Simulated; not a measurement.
## Slab bands of 1T-BiTeBr, 3 layers

Wanted: the bands of 1T-BiTeBr, 3 layers, and its levels against the vacuum.

Calculated with an electronic-structure code; plane-wave DFT, LDA, built-in PAW, in the first sound run; inputs show where later runs differ.

Report form: the programs' logs are mostly left out.

**1. Starting point**

The cell holds 9 atoms: 3 Br, 3 Bi and 3 Te. Cell: a = 4.296 Å, b = 4.296 Å, c = 62.632 Å, α = 90.0°, β = 90.0°, γ = 120.0°. Vacuum lies along c.

As a file:

```cif
data_structure
_symmetry_space_group_name_H-M 'P 1'
_symmetry_Int_Tables_number 1
_cell_length_a 4.2965
_cell_length_b 4.2965
_cell_length_c 62.6325
_cell_angle_alpha 90.000
_cell_angle_beta 90.000
_cell_angle_gamma 120.000
_cell_volume 1001.29
loop_
_atom_site_label
_atom_site_type_symbol
_atom_site_fract_x
_atom_site_fract_y
_atom_site_fract_z
_atom_site_occupancy
Br1 Br 0.66667 0.33333 0.37361 1
Bi2 Bi 0.00000 0.00000 0.39698 1
Te3 Te 0.33333 0.66667 0.42328 1
Br4 Br 0.66667 0.33333 0.47517 1
Bi5 Bi 0.00000 0.00000 0.49854 1
Te6 Te 0.33333 0.66667 0.52483 1
Br7 Br 0.66667 0.33333 0.57672 1
Bi8 Bi 0.00000 0.00000 0.60010 1
Te9 Te 0.33333 0.66667 0.62639 1
```

**2. Relaxation**

The starting cell is a guess, so the in-plane lattice and the atoms are relaxed first, with the slab cut off from its images along the normal.

Input file input.yaml:

```yaml
crystal:
  lattice:
    - [4.2965, 0.0, 0.0]
    - [-2.14825, 3.7208781474, 0.0]
    - [0.0, 0.0, 62.6324693023]
  atoms:
    - { symbol: Br, position: [0.6666666667, 0.3333333333, 0.3736081343] }
    - { symbol: Bi, position: [0.0, 0.0, 0.3969845995] }
    - { symbol: Te, position: [0.3333333333, 0.6666666667, 0.4232760323] }
    - { symbol: Br, position: [0.6666666667, 0.3333333333, 0.4751660509] }
    - { symbol: Bi, position: [0.0, 0.0, 0.4985425162] }
    - { symbol: Te, position: [0.3333333333, 0.6666666667, 0.5248339491] }
    - { symbol: Br, position: [0.6666666667, 0.3333333333, 0.5767239677] }
    - { symbol: Bi, position: [0.0, 0.0, 0.6001004329] }
    - { symbol: Te, position: [0.3333333333, 0.6666666667, 0.6263918657] }
  periodic: [true, true, false]
kpoints:
  mp_grid: { grid: [12, 12, 1] }
hamiltonian:
  xc: lda
scf:
  occupations: { method: fermi_dirac, width: 0.1 }
  convergence: { dr2_threshold: 1.0e-09 }
relax:
  f_tol: 0.01
  max_steps: 60
  cell: {}
output:
  write_potential: true
  write_density: true
  volumetric_format: npy
```

Run with:

```console
$ dft run input.yaml --threads 4 --pin off --max-ram 12288MiB --backend cpu --events-out ev --progress --plain --runs-dir out
```

It took 6.2 min on 4 threads of Arm Neoverse V1, shared host; peak memory 2.3 GiB.

Step by step:

```
step  energy less that of the first step (eV)  largest force component (eV/Å)  volume (Å³)
   1                                   0.0000                          1.2805      1001.29
   2                                  -0.5686                          0.2058      1008.98
   3                                  -0.6171                          0.0919       983.48
   4                                  -0.6233                          0.0178       972.72
   5                                  -0.6239                          0.0047       970.83
   6                                  -0.6240                          0.0020       970.57
  7*                                  -0.6222                          0.0021       970.57
```

Relaxation steps marked * repeat the geometry before them on a plane-wave basis chosen anew for their cell, so energy and pressure can jump there.

The run keeps the 6 symmetry operations that it works with, so distortions that break them were not tested.

```
cell as run  before  after  change
      a (Å)   4.296  4.230  -1.5 %
      b (Å)   4.296  4.230  -1.5 %
```

The atoms that moved most (Å, along periodic axes as changes of fractional coordinates times the final cell, across vacuum about the mean position):

```
atom     dx     dy      dz  length
 Br4  0.000  0.000  -0.255   0.255
 Br1  0.000  0.000  -0.253   0.253
 Br7  0.000  0.000  -0.240   0.240
 Te9  0.000  0.000   0.177   0.177
 Te6  0.000  0.000   0.175   0.175
 Te3  0.000  0.000   0.160   0.160
 Bi8  0.000  0.000   0.090   0.090
 Bi5  0.000  0.000   0.081   0.081
```

This step gave:

```
energy at zero smearing : -64824.5497 eV
```

The lattice constant a goes from 4.296 to 4.230 Å.

**3. Bands and layer weights**

Projections on the atoms tell how each level spreads over the atomic layers. In a slab this thin or layered, weight on the outer layers doesn't make a level a surface state.

The cell differs from the one that the last finished run ended in (c 62.632 → 33.263 Å).

Input file input.yaml:

```yaml
crystal:
  lattice:
    - [4.2300867591, 0.0, 0.0]
    - [-2.1150433796, 3.6633625936, 0.0]
    - [0.0, 0.0, 33.2626922759]
  atoms:
    - { symbol: Br, position: [0.6666666667, 0.3333333333, 0.2555415518] }
    - { symbol: Bi, position: [0.0, 0.0, 0.3090748753] }
    - { symbol: Te, position: [0.3333333333, 0.6666666667, 0.3614751836] }
    - { symbol: Br, position: [0.6666666667, 0.3333333333, 0.446717797] }
    - { symbol: Bi, position: [0.0, 0.0, 0.5008341301] }
    - { symbol: Te, position: [0.3333333333, 0.6666666667, 0.5531412023] }
    - { symbol: Br, position: [0.6666666667, 0.3333333333, 0.6383842748] }
    - { symbol: Bi, position: [0.0, 0.0, 0.6923349954] }
    - { symbol: Te, position: [0.3333333333, 0.6666666667, 0.7444584482] }
kpoints:
  mp_grid: { grid: [12, 12, 1] }
  band_path:
    path: [[0, 0, 0], [0.5, 0, 0], [0.33333333, 0.33333333, 0], [0, 0, 0]]
    npoints: 24
hamiltonian:
  xc: lda
scf:
  occupations: { method: fermi_dirac, width: 0.05 }
  convergence: { dr2_threshold: 1.0e-09 }
efield:
  axis: 3
  dipole_correction: true
  ramp_position: 0.97
  ramp_width: 0.06
output:
  fatbands: true
  dos: { projected: true, e_range: [-8, 5] }
  write_potential: true
  write_density: true
  volumetric_format: npy
  elf: true
```

Run time: 2.2 min. Hardware: 4 threads; peak memory 2.1 GiB.

This step gave:

```
energy at zero smearing            : -64824.5508 eV
dipole along the normal            : 0.1715 e·Å
gap along the path                 : 0.3670 eV
smallest direct gap along the path : 0.5342 eV
step between the vacuum levels     : -2.002 eV
ionisation energy, upper face      : 4.581 eV
electron affinity, upper face      : 4.214 eV
ionisation energy, lower face      : 6.583 eV
gap, the smaller of path and mesh  : 0.3670 eV
```

The density of states has structure finer than the step of the table below, so its rows give means over 0.25 eV, whole bins alone (the curve runs from -8 to 2.1 eV). Peaks (eV: height): -3.960: 13.6, -3.110: 14.0, -2.820: 23.9, -2.430: 18.9, -2.200: 13.0, -1.910: 12.9, -1.130: 16.7.

The density of states by energy, zero at the Fermi level of the run, which the smearing sets inside the gap; means over each step:

```
energy (eV)  density of states (states/eV a cell)
      -6.00                                     0
      -5.75                                 0.763
      -5.50                                  2.72
      -5.25                                  1.71
      -5.00                                  4.13
      -4.75                                  5.15
      -4.50                                  6.01
      -4.25                                  7.79
      -4.00                                  8.34
      -3.75                                  7.82
      -3.50                                  7.23
      -3.25                                  7.39
      -3.00                                  10.3
      -2.75                                  10.5
      -2.50                                  8.64
      -2.25                                  8.72
      -2.00                                  9.18
      -1.75                                  7.46
      -1.50                                  7.09
      -1.25                                  8.28
      -1.00                                  7.34
      -0.75                                  4.82
      -0.50                                  2.75
      -0.25                                  1.59
       0.00                               0.00105
       0.25                                 0.131
       0.50                                 0.465
       0.75                                  1.79
       1.00                                  2.87
       1.25                                  4.75
       1.50                                  4.20
       1.75                                  6.21
```

Projected DOS per atom over height of the atomic layer and energy from the Fermi level. Layers: Br Bi Te Br Bi Te Br Bi Te from below.

Ten even steps from '0' (0.00 states/eV) to '9' (2.35 states/eV), each cell a mean:
```
010163185
000031173
000000152
000000010
000000000
226000000
529203000
718427001
302428326
711416428
832401418
642621505
332832511
332532731
000332732
000111431
000000332
000000000
000000000
000000000
000000000
000000000
```
Columns: height of the atomic layer (Å) from 8.5 to 24.8 (not evenly spaced); rows upwards: energy from the Fermi level (eV) from -7.96 to 2.04.

Shares of the projected weight; 9 atomic layers. The electronic bands at the labelled points (eV, zero at the Fermi level of the run, which the smearing sets inside the gap):

```
  point  band 54  band 55  band 56  band 57  band 58  band 59  band 60  band 61
      Γ    -1.17    -0.50    -0.50    -0.44     0.11     0.80     1.02     1.02
halfway    -1.34    -1.16    -0.84    -0.50     0.64     1.46     1.68     2.01
      M    -1.79    -1.43    -1.07    -0.97     0.91     1.66     1.90     1.95
halfway    -1.68    -1.41    -1.13    -0.77     1.49     1.66     2.06     2.36
      K    -1.54    -1.49    -1.19    -0.69     1.23     2.15     2.18     2.46
halfway    -1.35    -1.12    -1.02    -0.38     1.21     1.38     1.89     2.03
      Γ    -1.17    -0.50    -0.50    -0.44     0.11     0.80     1.02     1.02
```

Of the projections kept (top two layers, bottom two layers, interior), the largest for each band there; the rest of the weight can lie on other orbitals:

```
point        band 54        band 55        band 56                 band 57              band 58        band 59              band 60              band 61
    Γ  interior 0.81  interior 0.72  interior 0.72           interior 0.73  top two layers 0.73  interior 0.86  top two layers 0.93  top two layers 0.93
    M  interior 0.80  interior 0.54  interior 0.56           interior 0.64  top two layers 0.78  interior 0.83  top two layers 0.68  top two layers 0.84
    K  interior 0.52  interior 0.88  interior 0.63  bottom two layers 0.51  top two layers 0.71  interior 0.75  top two layers 0.75  top two layers 0.83
    Γ  interior 0.81  interior 0.72  interior 0.72           interior 0.73  top two layers 0.73  interior 0.86  top two layers 0.93  top two layers 0.93
```

Surface states, by row:

```
point  level (eV from the Fermi level)  share on the top two layers  share on the bottom two layers
    Γ                           -2.139                       0.7714                          0.0992
    Γ                           -2.014                      0.09791                           0.785
    Γ                           -1.942                      3.02e-6                          0.9865
    Γ                           -1.942                      3.02e-6                          0.9865
    Γ                           -1.815                       0.9312                         5.07e-6
    Γ                           -1.815                       0.9312                         5.07e-6
    Γ                           0.1139                       0.7318                         0.01691
    Γ                            1.017                       0.9274                         1.25e-4
    Γ                            1.017                       0.9274                         1.25e-4
    M                           -2.953                      0.05288                           0.694
    M                           -2.875                      8.36e-4                          0.8462
    M                           0.9102                        0.776                        0.006256
    M                            1.946                       0.8438                        0.001367
```

Electrostatic potential energy in the ca plane at fractional y = 0.000, with atoms of Bi within 0.2 Å of it. With pseudopotentials it is smooth inside the atoms' cores, unlike the true potential.

Values in eV, 6 rows by 16 columns, each cell a mean:
```
  7   7   7   8   8   8   7   3 -38 -51   0   6   7   5 -18 -62
  7   7   7   8   8   8   7   5  -3  -6   3   5   7   5   1  -8
  7   7   7   8   8   8   6   4   5   4   1   3   6   4   4   4
  7   7   7   8   8   8   6   4   4   3   2   4   6   4   4   3
  7   7   7   8   8   8   7   5 -10 -15   3   6   7   6  -3 -20
  7   7   7   8   8   8   7   3 -46 -59  -1   6   7   5 -24 -70
```
Columns run along c (16.0 Å, from fractional 0.04 to 0.52 of the cell; values clipped at the 3rd and 97th percentile), rows up along a (4.2 Å). Atoms in or near the plane, at fractional coordinates: Bi at (0.31, 0.00), Bi at (0.50, 0.00).

ELF in the ca plane at fractional y = 0.000, with atoms of Bi within 0.2 Å of it. It is the smooth field of the valence electrons, not physical close to the nuclei.

Ten even steps from '0' (0.00) to '9' (0.76), each cell a mean:
```
00000000000000014641135321000000035521254210
00000000000000012565454322100000124554554322
00000000000123332345544555420013322355444555
00000000001257875222345788741036763223346787
00000000002479998521136788851148986211357888
00000000002479998521146778851159997311257788
00000000001368987411236788851148875212357888
00000000000135653234444677631025542234445676
00000000000011112455554443310001113555544443
00000000000000013553245321100000025642354211
00000000000000014641325310000000035523144210
```
Columns run along c (16.0 Å, from fractional 0.09 to 0.58 of the cell), rows up along a (4.2 Å). Atoms in or near the plane, at fractional coordinates: Bi at (0.31, 0.00), Bi at (0.50, 0.00).

Valence density in the ca plane at fractional y = 0.000, with atoms of Bi within 0.2 Å of it. It is the smooth field of the valence electrons, not physical close to the nuclei.

Values in e/Å³, 6 rows by 16 columns, each cell a mean:
```
0.0 0.0 0.0 0.0 0.0 0.1 1.4 4.1 0.5 0.0 0.0 0.0 0.5 4.2 1.3 0.1
0.0 0.0 0.0 0.0 0.0 0.1 0.2 0.5 0.2 0.1 0.0 0.1 0.2 0.5 0.3 0.1
0.0 0.0 0.0 0.0 0.1 0.2 0.1 0.1 0.2 0.2 0.1 0.2 0.2 0.1 0.2 0.2
0.0 0.0 0.0 0.0 0.1 0.2 0.1 0.1 0.2 0.2 0.1 0.2 0.2 0.1 0.2 0.2
0.0 0.0 0.0 0.0 0.0 0.1 0.4 1.0 0.2 0.1 0.0 0.1 0.2 1.0 0.4 0.1
0.0 0.0 0.0 0.0 0.0 0.1 1.8 5.3 0.6 0.0 0.0 0.0 0.6 5.4 1.7 0.1
```
Columns run along c (16.0 Å, from fractional 0.09 to 0.58 of the cell), rows up along a (4.2 Å). Atoms in or near the plane, at fractional coordinates: Bi at (0.31, 0.00), Bi at (0.50, 0.00).

The gap is 0.37 eV, with the valence edge 4.58 eV and the conduction edge 4.21 eV under the upper vacuum level. Spin-orbit coupling is still left out here.

**4. With spin-orbit coupling**

This step: plane-wave DFT, PBE, fully relativistic PAW with spin-orbit coupling.

Heavy atoms split their bands by spin-orbit coupling, so the bands are run again with fully relativistic files.

input.yaml, the sections that differ from step 3:

```yaml
hamiltonian:
  xc: pbe
  pseudopotentials: { kind: paw_fr }
magnetization:
  noncollinear: true
  spin_orbit: true
scf:
  occupations: { method: fermi_dirac, width: 0.05 }
  convergence: { dr2_threshold: 1.0e-08 }
output:
  fatbands: true
  write_potential: true
  write_density: true
  volumetric_format: npy
kpoints:
  mp_grid: { grid: [12, 12, 1] }
  band_path:
    path: [[0, 0, 0], [0.5, 0, 0], [0.33333333, 0.33333333, 0], [0, 0, 0]]
    npoints: 14
# crystal, efield: as in step 3
```

Run time: 13 min. Hardware: 4 threads; peak memory 5.9 GiB.

Numbers from this step:

| Property | Result |
| --- | --- |
| energy at zero smearing | -66617.4238 eV |
| work function, upper face | 4.297 eV |
| work function, lower face | 6.162 eV |
| dipole along the normal | 0.1597 e·Å |
| step between the vacuum levels | -1.865 eV |

Shares of the projected weight; 9 atomic layers. The electronic bands at the labelled points (eV, zero at the Fermi level):

```
  point  band 111  band 112  band 113  band 114  band 115  band 116  band 117  band 118
      Γ     -0.25     -0.25     -0.17     -0.17     -0.06     -0.06      0.35      0.35
halfway     -0.94     -0.85     -0.37     -0.35      0.43      0.83      1.09      1.42
      M     -1.17     -1.17     -0.75     -0.75      0.89      0.89      1.46      1.46
halfway     -1.11     -1.02     -0.78     -0.64      1.08      1.46      1.63      1.93
      K     -1.22     -1.17     -0.67     -0.59      0.95      1.72      1.73      1.89
halfway     -0.92     -0.85     -0.39     -0.30      0.81      1.09      1.34      1.56
      Γ     -0.25     -0.25     -0.17     -0.17     -0.06     -0.06      0.35      0.35
```

Of the projections kept (top two layers, bottom two layers, interior), the largest for each band there; the rest of the weight can lie on other orbitals:

```
point                band 111                band 112                band 113                band 114             band 115             band 116       band 117             band 118
    Γ           interior 0.49           interior 0.49           interior 0.80           interior 0.80        interior 0.57        interior 0.57  interior 0.91        interior 0.91
    M  bottom two layers 0.55  bottom two layers 0.55           interior 0.66           interior 0.66  top two layers 0.79  top two layers 0.79  interior 0.85        interior 0.85
    K           interior 0.61           interior 0.69  bottom two layers 0.55  bottom two layers 0.52  top two layers 0.70  top two layers 0.74  interior 0.73  top two layers 0.68
    Γ           interior 0.49           interior 0.49           interior 0.80           interior 0.80        interior 0.57        interior 0.57  interior 0.91        interior 0.91
```

Surface states, by row:

```
point  level (eV from the Fermi level)  share on the top two layers  share on the bottom two layers
    Γ                           -1.724                     0.006778                          0.7395
    Γ                           -1.724                     0.006778                          0.7395
    Γ                           -1.675                            0                          0.9937
    Γ                           -1.675                            0                          0.9937
    Γ                           -1.454                       0.9011                        0.001127
    Γ                           -1.454                       0.9011                        0.001127
    Γ                           -1.183                       0.9651                               0
    Γ                           -1.183                       0.9651                               0
    Γ                            1.326                       0.8791                         9.58e-4
    Γ                            1.326                       0.8791                         9.58e-4
    Γ                            1.987                       0.9228                         2.48e-4
    Γ                            1.987                       0.9228                         2.48e-4
    K                            1.718                       0.7411                         0.01061
    M                           -2.552                      0.06439                          0.6863
    M                           -2.552                      0.06439                          0.6863
    M                           0.8938                       0.7899                        0.005349
    M                           0.8938                       0.7899                        0.005349
```

The work function of the upper face is 4.30 eV.

(Part 1 of 2 ends here.)

[Logs are printed without paths, hosts, clocks, repeated set-up lines and the standing remarks that a program may print on its own settings, such as how far it seeks lower states.]

[Hosts, paths, dates, database ids (printed as entryN), source tags and the programs' standing remarks are cut or masked in the printed files.]

[Maps of the electrostatic potential energy from the program leave out the sawtooth potential of an applied field or a dipole correction, so their vacuum need not be flat; planar profiles and work functions include it.]
